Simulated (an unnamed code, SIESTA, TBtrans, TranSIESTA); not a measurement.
# Green-function transport: 5 layers of Li in Ta(100), on the host's in-plane sites (relaxed at zero bias, lead layers held)

Aim: how much does the transmission of 5 layers of Li in Ta(100), on the host's in-plane sites (relaxed at zero bias, lead layers held) hang on the level of theory? The current runs along the third cell vector; the first and last atoms are layers of the leads.

Calculated with SIESTA 5.4.2, the unnamed code, TranSIESTA 5.4.2 and TBtrans 5.4.2; PBE, numerical atomic orbitals (DZP), PseudoDojo norm-conserving files converted to PSML; other levels are named step by step, in the first sound run; inputs show where later runs differ.

This is a report of a sequence of runs, with most program output left out.

## Step 1: The starting structure

The cell holds 18 atoms: 13 Ta and 5 Li. Its edges and angles: a = 3.320 Å, b = 3.320 Å, c = 30.813 Å, α = 90.0°, β = 90.0°, γ = 90.0°. Regions: left electrode layer, 4 atoms (4 Ta); scattering region, 10 atoms (5 Ta and 5 Li); right electrode layer, 4 atoms (4 Ta). The structure's axis is c.

## Step 2: Relaxing the channel

The cell was put together by a script, and a conductance hangs on how the channel binds, so the channel relaxes first, in a cell of fixed length. The input lists the atoms that are held; the electrode layers are among them, since they must match the electrode run.

Contents of RELAX.fdf:

```
SystemLabel RELAX
NumberOfAtoms 18
NumberOfSpecies 2
%block ChemicalSpeciesLabel
  1 73 Ta
  2 3 Li
%endblock ChemicalSpeciesLabel
LatticeConstant 1.0 Ang
%block LatticeVectors
  3.320000 0.000000 0.000000
  0.000000 3.320000 0.000000
  0.000000 0.000000 30.812922
%endblock LatticeVectors
AtomicCoordinatesFormat Ang
%block AtomicCoordinatesAndAtomicSpecies
  0.000000 0.000000 0.830000 1
  1.660000 1.660000 2.490000 1
  0.000000 0.000000 4.150000 1
  1.660000 1.660000 5.810000 1
  0.000000 0.000000 7.470000 1
  1.660000 1.660000 9.130000 1
  0.000000 0.000000 10.883292 2
  1.660000 1.660000 12.729877 2
  0.000000 0.000000 14.576461 2
  1.660000 1.660000 16.423045 2
  0.000000 0.000000 18.269630 2
  1.660000 1.660000 20.022922 1
  0.000000 0.000000 21.682922 1
  1.660000 1.660000 23.342922 1
  0.000000 0.000000 25.002922 1
  1.660000 1.660000 26.662922 1
  0.000000 0.000000 28.322922 1
  1.660000 1.660000 29.982922 1
%endblock AtomicCoordinatesAndAtomicSpecies
XC.Functional GGA
XC.Authors PBE
PAO.BasisSize DZP
PAO.EnergyShift 0.01 Ry
PAO.SplitNorm 0.15
Mesh.Cutoff 300 Ry
ElectronicTemperature 800 K
Spin non-polarized
MaxSCFIterations 70
SCF.MustConverge true
SCF.DM.Tolerance 0.0002
SCF.H.Tolerance 0.002 eV
SCF.Mixer.Method Pulay
SCF.Mixer.Weight 0.05
SCF.Mixer.History 10
WriteMullikenPop 1
PAO.Polarization.NonPerturbative true
%block kgrid.MonkhorstPack
  8 0 0 0.0
  0 8 0 0.0
  0 0 2 0.0
%endblock kgrid.MonkhorstPack
Diag.ParallelOverK true
MD.TypeOfRun Broyden
MD.Steps 40
MD.MaxForceTol 0.05 eV/Ang
MD.MaxDispl 0.15 Ang
Geometry.Must.Converge false
WriteForces true
WriteMDXmol true
%block Geometry.Constraints
  atom [1 -- 4]
  atom [15 -- 18]
%endblock Geometry.Constraints
```

The run is started by

```sh
$ OMP_NUM_THREADS=1 mpirun -n 4 siesta RELAX.fdf > relax.out
```

It took 4 MPI ranks of Arm Neoverse V1, shared host.

The steps of the relaxation:

| step | energy less that of the first step (eV) |
| --- | --- |
| 1 | 0.0000 |
| 2 | -0.0805 |
| 3 | -0.2516 |
| 4 | -0.1136 |
| 5 | -0.2247 |
| 6 | -0.2281 |
| 7 | -0.2553 |
| 8 | -0.2442 |
| 9 | -0.2337 |
| 10 | -0.2649 |
| 11 | -0.2419 |
| 12 | -0.2232 |
| 13 | -0.2598 |
| 14 | -0.2623 |
| 15 | -0.2846 |
| 16 | -0.2308 |
| 17 | -0.2746 |
| 18 | -0.2625 |
| 19 | -0.2753 |
| 20 | -0.2953 |

The atoms that moved most (Å):

```
atom     dx     dy      dz  length
 Ta6  0.000  0.000  -0.196   0.196
Ta12  0.000  0.000   0.175   0.175
Li10  0.000  0.000   0.163   0.163
 Li8  0.000  0.000  -0.162   0.162
 Li7  0.000  0.000  -0.095   0.095
Li11  0.000  0.000   0.066   0.066
Ta14  0.000  0.000  -0.030   0.030
Ta13  0.000  0.000  -0.021   0.021
```

This step gave:

* free energy: -23997.8422 eV
* Fermi energy: -4.281 eV
* orbitals: 277
* largest force component on a free atom: 0.03525 eV/Å
* geometry steps: 21

The path lists 20 of the run's 21 geometries; the energy of the last one is missing from the table. From the first geometry to the last the energy changes by -0.294 eV.

## Step 3: The same cell by plane waves

This step: PBE, plane waves with PAW; transmission by layers (unnamed code).

Plane waves have no basis tied to the atoms, so this run checks the orbital bases from outside. It uses PAW potentials and a periodic cell whose end atoms stand for the leads. Level: PBE, plane waves with PAW; transmission by layers.

Contents of input.yaml:

```yaml
crystal:
  lattice:
    - [3.32, 0.0, 0.0]
    - [0.0, 3.32, 0.0]
    - [0.0, 0.0, 30.8129220496]
  atoms:
    - { symbol: Ta, position: [0.0, 0.0, 0.0269367507] }
    - { symbol: Ta, position: [0.5000000001, 0.5000000001, 0.0808102521] }
    - { symbol: Ta, position: [0.0, 0.0, 0.1346837536] }
    - { symbol: Ta, position: [0.5000000001, 0.5000000001, 0.188557255] }
    - { symbol: Ta, position: [-6.17e-08, -2.28e-08, 0.2424770215] }
    - { symbol: Ta, position: [0.5000000103, 0.4999998713, 0.2899445589] }
    - { symbol: Li, position: [-2.059e-07, -4.62e-08, 0.3501190898] }
    - { symbol: Li, position: [0.5000000898, 0.4999998563, 0.4078765491] }
    - { symbol: Li, position: [1.506e-07, 7.5e-09, 0.4730033876] }
    - { symbol: Li, position: [0.4999999504, 0.500000116, 0.5382780715] }
    - { symbol: Li, position: [-2.816e-07, 1.814e-07, 0.5950696831] }
    - { symbol: Ta, position: [0.4999997213, 0.5000000224, 0.6555150161] }
    - { symbol: Ta, position: [-1.06e-07, 6.46e-08, 0.7030104385] }
    - { symbol: Ta, position: [0.4999999619, 0.4999999526, 0.7565829383] }
    - { symbol: Ta, position: [0.0, 0.0, 0.8114427435] }
    - { symbol: Ta, position: [0.5000000001, 0.5000000001, 0.865316245] }
    - { symbol: Ta, position: [0.0, 0.0, 0.9191897464] }
    - { symbol: Ta, position: [0.5000000001, 0.5000000001, 0.9730632479] }
kpoints:
  mp_grid: { grid: [8, 8, 1] }
hamiltonian:
  xc: pbe
scf:
  occupations: { method: fermi_dirac, width: 0.05 }
output:
  transmission: { leads: [[0, 2]], e_range: [-1.0, 1.0], de: 0.04, kmesh: [16, 16] }
  write_potential: true
  write_density: true
  volumetric_format: npy
```

The run is started by

```sh
$ dft run input.yaml --threads 4 --pin off --max-ram 16384MiB --backend cpu --events-out ev --progress --plain --runs-dir out
```

Elapsed: 2.6 min, on 4 threads; peak memory 1.2 GiB; 9.6 min of CPU time.

This step gave:

```
free energy                     : -130140.9837 eV
transmission at the Fermi level : 0.5603
```

One spin. Transmission against energy, zero at the Fermi level:

| energy (eV) | transmission |
| --- | --- |
| -1.000 | 0.268 |
| -0.920 | 0.293 |
| -0.800 | 0.264 |
| -0.720 | 0.322 |
| -0.600 | 0.364 |
| -0.520 | 0.417 |
| -0.440 | 0.415 |
| -0.320 | 0.550 |
| -0.280 | 0.624 |
| -0.240 | 0.605 |
| -0.160 | 0.603 |
| -0.040 | 0.580 |
| 0.000 | 0.560 |
| 0.040 | 0.503 |
| 0.160 | 0.447 |
| 0.240 | 0.426 |
| 0.320 | 0.414 |
| 0.440 | 0.325 |
| 0.520 | 0.272 |
| 0.600 | 0.269 |
| 0.720 | 0.246 |
| 0.760 | 0.289 |
| 0.800 | 0.252 |
| 0.920 | 0.134 |
| 1.000 | 0.0821 |

One spin. The open channels of the lead by energy, zero at the Fermi level:

```csv
energy (eV),open channels of the lead
-1.000,2.17
-0.920,2.12
-0.880,2.11
-0.800,2.25
-0.720,2.37
-0.640,2.18
-0.600,2.37
-0.520,2.51
-0.440,2.67
-0.360,2.89
-0.320,3.11
-0.240,2.98
-0.160,2.81
-0.120,2.73
-0.040,2.57
0.000,2.53
0.040,2.46
0.120,2.14
0.160,2.11
0.240,1.96
0.320,1.95
0.360,1.93
0.440,1.71
0.520,1.50
0.600,1.43
0.640,1.21
0.720,0.977
0.800,0.961
0.880,0.961
0.920,0.930
1.000,0.898
```

The transmission at the Fermi level is 0.560.

At the Fermi level the transmission is 0.560.

## Step 4: The electrode

This step: PBE, numerical atomic orbitals (DZP), PseudoDojo norm-conserving files converted to PSML; periodic bulk run (SIESTA 5.4.2).

System of this step: principal layer of the lead. It takes space group Im-3m (No. 229, cubic). Conventional cell: a = 3.320 Å, b = 3.320 Å, c = 3.320 Å, α = 90.00°, β = 90.00°, γ = 90.00°. Ta has 8 Ta at 2.88 Å nearest.

The half-infinite leads enter through self-energies, which come from the Hamiltonian of one bulk principal layer. This run also gives the lead's Fermi level, to which the junction is matched.

Contents of ELEC.fdf:

```
SystemLabel ELEC
NumberOfAtoms 4
NumberOfSpecies 2
%block ChemicalSpeciesLabel
  1 73 Ta
  2 3 Li
%endblock ChemicalSpeciesLabel
LatticeConstant 1.0 Ang
%block LatticeVectors
  3.320000 0.000000 0.000000
  0.000000 3.320000 0.000000
  0.000000 0.000000 6.640000
%endblock LatticeVectors
AtomicCoordinatesFormat Ang
%block AtomicCoordinatesAndAtomicSpecies
  0.000000 0.000000 0.830000 1
  1.660000 1.660000 2.490000 1
  0.000000 0.000000 4.150000 1
  1.660000 1.660000 5.810000 1
%endblock AtomicCoordinatesAndAtomicSpecies
XC.Functional GGA
XC.Authors PBE
PAO.BasisSize DZP
PAO.EnergyShift 0.01 Ry
PAO.SplitNorm 0.15
Mesh.Cutoff 300 Ry
ElectronicTemperature 300 K
Spin non-polarized
MaxSCFIterations 200
SCF.MustConverge true
SCF.DM.Tolerance 0.0001
SCF.H.Tolerance 0.001 eV
SCF.Mixer.Method Pulay
SCF.Mixer.Weight 0.05
SCF.Mixer.History 10
WriteMullikenPop 1
PAO.Polarization.NonPerturbative true
%block kgrid.MonkhorstPack
  8 0 0 0.0
  0 8 0 0.0
  0 0 14 0.0
%endblock kgrid.MonkhorstPack
Diag.ParallelOverK true
TS.HS.Save true
TS.DE.Save true
```

The run is started by

```sh
$ OMP_NUM_THREADS=1 mpirun -n 4 siesta ELEC.fdf > dzp.lead.out
```

Numbers from this step:

- free energy: -7083.1766 eV
- Fermi energy: -3.542 eV
- orbitals: 76
- largest coupling past the next principal layer: 0 eV

SIESTA lists orbital radii in bohr. The longest on the lead's atoms, 6.78 bohr, is 3.59 Å, so two such orbitals overlap up to 7.17 Å; the nearest atoms of layers two apart are 8.63 Å apart. The projectors of the pseudopotentials let the Hamiltonian reach a little farther than the overlap.

The open system couples each principal layer to its neighbours alone. The stored Hamiltonian has no element past the next layer.

## Step 5: The junction at zero bias, case PBE, DZP

This step: PBE, numerical atomic orbitals (DZP), PseudoDojo norm-conserving files converted to PSML; open system by non-equilibrium Green functions (TranSIESTA 5.4.2).

System of this step: 5 layers of Li in Ta(100), on the host's in-plane sites as built, then relaxed. The cell holds 18 atoms: 13 Ta and 5 Li. Cell: a = 3.320 Å, b = 3.320 Å, c = 30.813 Å, α = 90.0°, β = 90.0°, γ = 90.0°. Regions: left electrode layer, 4 atoms (4 Ta); scattering region, 10 atoms (5 Ta and 5 Li); right electrode layer, 4 atoms (4 Ta). The structure's axis is c.

The scattering region is made self-consistent with the leads attached; the density comes from a contour in the complex plane, and the charge is free to flow in or out.

Contents of DEV.fdf:

```
SystemLabel DEV
NumberOfAtoms 18
NumberOfSpecies 2
%block ChemicalSpeciesLabel
  1 73 Ta
  2 3 Li
%endblock ChemicalSpeciesLabel
LatticeConstant 1.0 Ang
%block LatticeVectors
  3.320000 0.000000 0.000000
  0.000000 3.320000 0.000000
  0.000000 0.000000 30.812922
%endblock LatticeVectors
AtomicCoordinatesFormat Ang
%block AtomicCoordinatesAndAtomicSpecies
  0.000000 0.000000 0.830000 1
  1.660000 1.660000 2.490000 1
  0.000000 0.000000 4.150000 1
  1.660000 1.660000 5.810000 1
  -0.000000 -0.000000 7.471426 1
  1.660000 1.660000 8.934039 1
  -0.000001 -0.000000 10.788192 2
  1.660000 1.660000 12.567868 2
  0.000001 0.000000 14.574617 2
  1.660000 1.660000 16.585920 2
  -0.000001 0.000001 18.335836 2
  1.659999 1.660000 20.198333 1
  -0.000000 0.000000 21.661806 1
  1.660000 1.660000 23.312531 1
  0.000000 0.000000 25.002922 1
  1.660000 1.660000 26.662922 1
  0.000000 0.000000 28.322922 1
  1.660000 1.660000 29.982922 1
%endblock AtomicCoordinatesAndAtomicSpecies
XC.Functional GGA
XC.Authors PBE
PAO.BasisSize DZP
PAO.EnergyShift 0.01 Ry
PAO.SplitNorm 0.15
Mesh.Cutoff 300 Ry
ElectronicTemperature 300 K
Spin non-polarized
MaxSCFIterations 200
SCF.MustConverge true
SCF.DM.Tolerance 0.002
SCF.H.Tolerance 0.03 eV
TS.SCF.DM.Tolerance 0.0001
TS.SCF.H.Tolerance 2.205e-04 Ry
SCF.Mixer.Method Pulay
SCF.Mixer.Weight 0.05
SCF.Mixer.History 10
WriteMullikenPop 1
PAO.Polarization.NonPerturbative true
%block kgrid.MonkhorstPack
  8 0 0 0.0
  0 8 0 0.0
  0 0 2 0.0
%endblock kgrid.MonkhorstPack
%block TS.Elecs
  Left
  Right
%endblock TS.Elecs
%block TS.Elec.Left
  HS ELEC.TSHS
  DM-init bulk
  chemical-potential Left
  semi-inf-direction -A3
  electrode-position 1
  bulk true
  Eta 0.0001 eV
  Out-of-core true
  tbt.Out-of-core false
%endblock TS.Elec.Left
%block TS.Elec.Right
  HS ELEC.TSHS
  DM-init bulk
  chemical-potential Right
  semi-inf-direction +A3
  electrode-position end -1
  bulk true
  Eta 0.0001 eV
  Out-of-core true
  tbt.Out-of-core false
%endblock TS.Elec.Right
%block TS.ChemPots
  Left
  Right
%endblock TS.ChemPots
%block TS.ChemPot.Left
  mu V/2
  contour.eq
    begin
      C-Left
      T-Left
    end
%endblock TS.ChemPot.Left
%block TS.Contour.C-Left
  part circle
  from -90.0 eV + V/2 to -10 kT + V/2
  points 40
  method g-legendre
%endblock TS.Contour.C-Left
%block TS.Contour.T-Left
  part tail
  from prev to inf
  points 10
  method g-fermi
%endblock TS.Contour.T-Left
%block TS.ChemPot.Right
  mu -V/2
  contour.eq
    begin
      C-Right
      T-Right
    end
%endblock TS.ChemPot.Right
%block TS.Contour.C-Right
  part circle
  from -90.0 eV - V/2 to -10 kT - V/2
  points 40
  method g-legendre
%endblock TS.Contour.C-Right
%block TS.Contour.T-Right
  part tail
  from prev to inf
  points 10
  method g-fermi
%endblock TS.Contour.T-Right
TS.Elecs.Neglect.Principal true
TS.Contours.Eq.Pole 2.5 eV
%block TS.Contours.nEq
  neq
%endblock TS.Contours.nEq
%block TS.Contour.nEq.neq
  part line
  from -|V|/2 - 5 kT to |V|/2 + 5 kT
  delta 0.02 eV
  method mid-rule
%endblock TS.Contour.nEq.neq
Diag.ParallelOverK true
SaveElectrostaticPotential true
DM.UseSaveDM true
SolutionMethod transiesta
TS.Voltage 0 eV
TS.SCF.dQ.Converge false
TS.Contours.nEq.Eta 0.005 eV
```

The run is started by

```sh
$ OMP_NUM_THREADS=1 mpirun -n 4 siesta DEV.fdf > dzp.scf0.out
```

The run finished; it serves as a test, and its numbers are not taken as the result.

The cycle met its tolerances with 82 electrons missing, so this case is not a sound solution and its transmission is not used. The charge balance is the check that shows it.

## Step 6: Self-consistent junction, 0 V

This step: PBE, numerical atomic orbitals (TZP), PseudoDojo norm-conserving files converted to PSML; open system by non-equilibrium Green functions (TranSIESTA 5.4.2).

Changed here: basis TZP. A smaller basis is cheaper as a rule and a larger one more complete; the conductance shows what that is worth. The electrode was run again at this level first.

DEV.fdf: that of step 5 with these lines changed.

```diff
@@ -36,3 +36,3 @@
 XC.Authors PBE
-PAO.BasisSize DZP
+PAO.BasisSize TZP
 PAO.EnergyShift 0.01 Ry
```

The run is started by

```sh
$ OMP_NUM_THREADS=1 mpirun -n 4 siesta DEV.fdf > tzp.scf0.out
```

The run finished with changed settings (basis = "TZP"); it serves as a test.

The cycle met its tolerances with 82 electrons missing, so this case is not a sound solution and its transmission is not used. The charge balance is the check that shows it.

## Step 7: The junction at zero bias

Changed here: basis TZP, energy shift 0.002 Ry. A smaller basis is cheaper as a rule and a larger one more complete; the conductance shows what that is worth. The electrode was run again at this level first.

DEV.fdf: that of step 6 with these lines changed.

```diff
@@ -37,3 +37,3 @@
 PAO.BasisSize TZP
-PAO.EnergyShift 0.01 Ry
+PAO.EnergyShift 0.002 Ry
 PAO.SplitNorm 0.15
```

The run is started by

```sh
$ OMP_NUM_THREADS=1 mpirun -n 4 siesta DEV.fdf > long.scf0.out
```

The run finished with changed settings (basis = "TZP" and shift = 0.002); it serves as a test.

The cycle met its tolerances with 82 electrons missing, so this case is not a sound solution and its transmission is not used. The charge balance is the check that shows it.

## Step 8: Self-consistent junction, 0 V, case basis SZP

This step: PBE, numerical atomic orbitals (SZP), PseudoDojo norm-conserving files converted to PSML; open system by non-equilibrium Green functions (TranSIESTA 5.4.2).

Changed here: basis SZP. A smaller basis is cheaper as a rule and a larger one more complete; the conductance shows what that is worth. The electrode was run again at this level first.

DEV.fdf: that of step 7 with these lines changed.

```diff
@@ -36,4 +36,4 @@
 XC.Authors PBE
-PAO.BasisSize TZP
-PAO.EnergyShift 0.002 Ry
+PAO.BasisSize SZP
+PAO.EnergyShift 0.01 Ry
 PAO.SplitNorm 0.15
```

The run is started by

```sh
$ OMP_NUM_THREADS=1 mpirun -n 4 siesta DEV.fdf > szp.scf0.out
```

Side by side:

```
                            quantity  unsound run  this run  difference
                            orbitals          360       194         166
excess charge of the open region (e)        -81.9   -0.0187       -81.9
```

One result that differs is the excess charge of the open region, -81.9 e against -0.0187 e.

The open region is not held to a fixed charge; it ends 0.019 electron under neutrality, which is small. The largest force on an atom between the electrode layers and over 3 Å from them is 0.70 eV/Å.

(Part 1 of 2 ends here.)

[Logs are printed without paths, hosts, clocks, repeated set-up lines and the standing remarks that a program may print on its own settings, such as how far it seeks lower states.]

[Hosts, paths, dates, database ids (printed as entryN), source tags and the programs' standing remarks are cut or masked in the printed files.]
